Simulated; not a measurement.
# Lattice dynamics of SnI2 (model cell, started as fluorite), part 2 of 2

Wanted: phonon frequencies of SnI2 (model cell, started as fluorite) and what follows from them.

DFT r2SCAN, scalar-relativistic, plane waves, PAW.

So far. Step 3 (Relaxing to small forces for the phonons): The forces vanish by symmetry and the pressure is -0.005 GPa, within the tolerances set. The cell now holds 39.99 Å³/atom. Step 4 (Linear response at the zone centre): Before it was imposed, the acoustic sum rule was missed by 2.0e-4 eV/Å² and the charge sum rule by 0.0012 e. Small misses are needed for a sound result but don't prove that mesh and cutoff are converged. The relaxed cell has a = 7.829 Å (conventional setting).

The structure was built from a prototype and need not be the compound's stable phase.

## 5. Phonons on a q mesh (continued)

The phonon density of states has structure finer than the step of the table below, so its rows give means over 5 cm⁻¹, whole bins alone (the curve runs from -53 to 113 cm⁻¹). Peaks (cm⁻¹: height): -47.0: 0.129, 43.0: 0.117, 69.0: 0.127, 85.0: 0.189, 93.0: 0.0993.

Tetrahedra on a 14×14×14 mesh, mean over bins of 2 cm-1. Interpolated from a 2×2×2 q mesh. Table of phonon density of states by wavenumber; means over each step:

wavenumber (cm⁻¹), phonon density of states (1/cm⁻¹/cell) and a bar:
```
      -50      0.105 ####################
      -45      0.100 ###################
      -40      0.068 #############
      -35      0.048 #########
      -30      0.031 #####
      -25      0.035 ######
      -20      0.014 ##
      -15      0.006 
      -10      0.005 
       -5      0.005 
        0      0.005 
        5      0.006 
       10      0.013 ##
       15      0.028 #####
       20      0.053 ##########
       25      0.066 ############
       30      0.071 #############
       35      0.071 #############
       40      0.084 ################
       45      0.086 ################
       50      0.042 #######
       55      0.036 ######
       60      0.013 ##
       65      0.073 ##############
       70      0.117 #######################
       75      0.102 ####################
       80      0.130 #########################
       85      0.154 ##############################
       90      0.064 ############
       95      0.073 ##############
      100      0.045 ########
      105      0.026 ####
      110      0.009 #
```

Phonopy on the run's constants, 13x13x13 mesh, Gaussian sigma 2.0 cm-1. Interpolated from a 2×2×2 q mesh. Partial phonon density of states against wavenumber; read off at these points; values in 1/cm⁻¹/cell:

```
wavenumber (cm⁻¹)        I       Sn
            -60.0        0   4.6e-5
            -55.0   9.5e-4   0.0188
            -50.0  0.00715   0.0987
            -47.8  0.00925    0.103
            -45.0   0.0101   0.0899
            -40.0  0.00892   0.0586
            -35.0   0.0126   0.0325
            -30.0   0.0182   0.0156
            -25.0   0.0252  0.00989
            -24.1   0.0282     0.01
            -20.0   0.0139  0.00346
            -15.0  0.00279   2.4e-4
            -10.0  0.00778   2.4e-4
             -5.0   9.4e-4   2.2e-5
              0.0  0.00210  0.00124
              5.0  0.00362   8.9e-4
             10.0   0.0120   8.3e-4
             15.0   0.0250  0.00281
             20.0   0.0492   0.0110
             25.0   0.0528   0.0101
             30.0   0.0523   0.0112
             35.0   0.0606   0.0168
             40.0   0.0554   0.0193
             43.6   0.0749   0.0277
             45.0   0.0711   0.0263
             50.0   0.0289  0.00566
             55.0   0.0330  0.00382
             60.0   0.0169  0.00628
             65.0   0.0521   0.0220
             68.5   0.0767   0.0325
             70.0   0.0841   0.0259
             75.0   0.0829   0.0151
             80.0    0.122   0.0140
             82.7    0.154   0.0125
             85.0    0.139   0.0130
             90.0   0.0533   0.0161
             95.0   0.0534   0.0167
            100.0   0.0298   0.0144
            105.0   0.0128   0.0131
            110.0  0.00362  0.00612
            115.0   1.7e-4   3.3e-4
            120.0        0        0
```

Symmetry leaves 3 wavevectors to solve. The lowest mode among them, the acoustic zeros apart, lies at q = (0, -0.5, -0.5) and is imaginary, 52.3i cm⁻¹, so the energy falls along it.

## 6. Isotope substitution

An isotope changes the mass and not the force constants, so no new electronic calculation is needed; the shifts show which modes move this element.

The same force constants with the mass of Sn changed from 118.710 to 123.905 u (phonopy, no LO-TO term). Both lists are sorted by frequency; levels can cross, so a row need not hold one and the same mode. Modes under 3 cm⁻¹ are left out. Isotope shifts, by row:

```
          q  rank  natural mass (cm⁻¹)  changed mass (cm⁻¹)
      0 0 0     1               -33.81               -33.33
      0 0 0     2               -33.81               -33.33
      0 0 0     3               -33.81               -33.33
      0 0 0     7                88.13                88.13
      0 0 0     8                88.13                88.13
      0 0 0     9                88.13                88.13
   0 0 -0.5     1               -47.12               -46.22
   0 0 -0.5     2               -47.12               -46.22
   0 0 -0.5     3                43.38                42.97
   0 0 -0.5     4                53.37                53.26
   0 0 -0.5     5                53.37                53.26
   0 0 -0.5     6                73.09                73.09
   0 0 -0.5     7                73.09                73.09
   0 0 -0.5     8                79.34                79.34
   0 0 -0.5     9                81.15                80.19
0 -0.5 -0.5     1               -52.31               -51.23
0 -0.5 -0.5     2               -52.31               -51.23
0 -0.5 -0.5     3               -37.66               -37.66
0 -0.5 -0.5     4                11.23                11.23
0 -0.5 -0.5     5                11.23                11.23
0 -0.5 -0.5     6                78.31                78.27
0 -0.5 -0.5     7                78.31                78.27
0 -0.5 -0.5     8                100.2                98.03
0 -0.5 -0.5     9                102.2                102.2
```

A mode of this element alone would shift by -2.12 %. The highest zone-centre frequency without the field goes from 88.1 to 88.1 cm⁻¹ (+0.0 %).

## 7. Results

```json
{"space group after relaxation (within 0.01 Å)": "Fm-3m", "volume per atom": "40.0 Å³", "gap on the k-mesh": "1.76 eV", "highest optical mode at the zone centre (no LO-TO term)": "88.1 cm⁻¹", "top of the zone-centre spectrum with the field": "113 cm⁻¹", "lowest optical zone-centre mode": "-33.8 cm⁻¹", "mean high-frequency dielectric constant": "7.58", "largest Born charge (third of the trace)": "4.55 e", "lowest mode on the q mesh (acoustic modes at Γ apart)": "-52.3 cm⁻¹", "highest frequency on the path or at a solved wavevector": "113 cm⁻¹", "imaginary modes on the 2×2×2 q mesh": "yes"}
```

Modes are clearly imaginary (beyond 10i cm⁻¹) at 3 of the 3 irreducible wavevectors, most at q = (0, -0.5, -0.5) (52.3i cm⁻¹), so this structure is not a minimum of the energy. Without the field, the optical modes at Γ span -34 to 88 cm⁻¹ (negative means imaginary). The highest mode in this list at Γ, 88.1 cm⁻¹, is mostly motion of I (100 % of the kinetic energy). With the macroscopic field of the longitudinal modes the top of the zone-centre spectrum lies at 113 cm⁻¹, against 88 cm⁻¹ without it. The program warns that the interpolation holds no quadrupole term, so branches close to Γ can be off in this crystal. Spin-orbit coupling is left out, which can matter for the heavy elements here. The starting cell was built on a prototype and not taken from a measurement, so the phase need not exist. These are harmonic frequencies at zero temperature: anharmonic shifts, linewidths and thermal expansion are left out.

Measured cost of this study's runs, whether or not they are used above (r2SCAN, SnI2, cutoff 500 eV), all on 4 threads of Arm Neoverse V1, shared host:

| run | atoms | k-mesh | q-mesh | runs | wall time |
| --- | --- | --- | --- | --- | --- |
| SCF | 3 | 4×4×4 | – | 1 | 2.9 s |
| cell relaxation | 3 | 6×6×6 | – | 1 | 8.2 s |
| cell relaxation | 3 | 8×8×8 | – | 1 | 12 s |
| DFPT phonons | 3 | 8×8×8 | – | 1 | 5.3 min |
| DFPT phonons | 3 | 8×8×8 | 2×2×2 | 1 | 10 min |
| SCF | 6 | 4×4×4 | – | 24 | 8.7 to 18 s each |
| cell relaxation | 6 | 4×4×4 | – | 4 | 58 s to 6.2 min each |
| cell relaxation | 6 | 6×4×4 | – | 2 | 2.6 to 2.7 min each |
| SCF | 6 | 6×6×6 | – | 18 | 14 to 48 s each |

[Logs are printed without paths, hosts, clocks, repeated set-up lines and the standing remarks that a program may print on its own settings, such as how far it seeks lower states.]

[Hosts, paths, dates, database ids (printed as entryN), source tags and the programs' standing remarks are cut or masked in the printed files.]
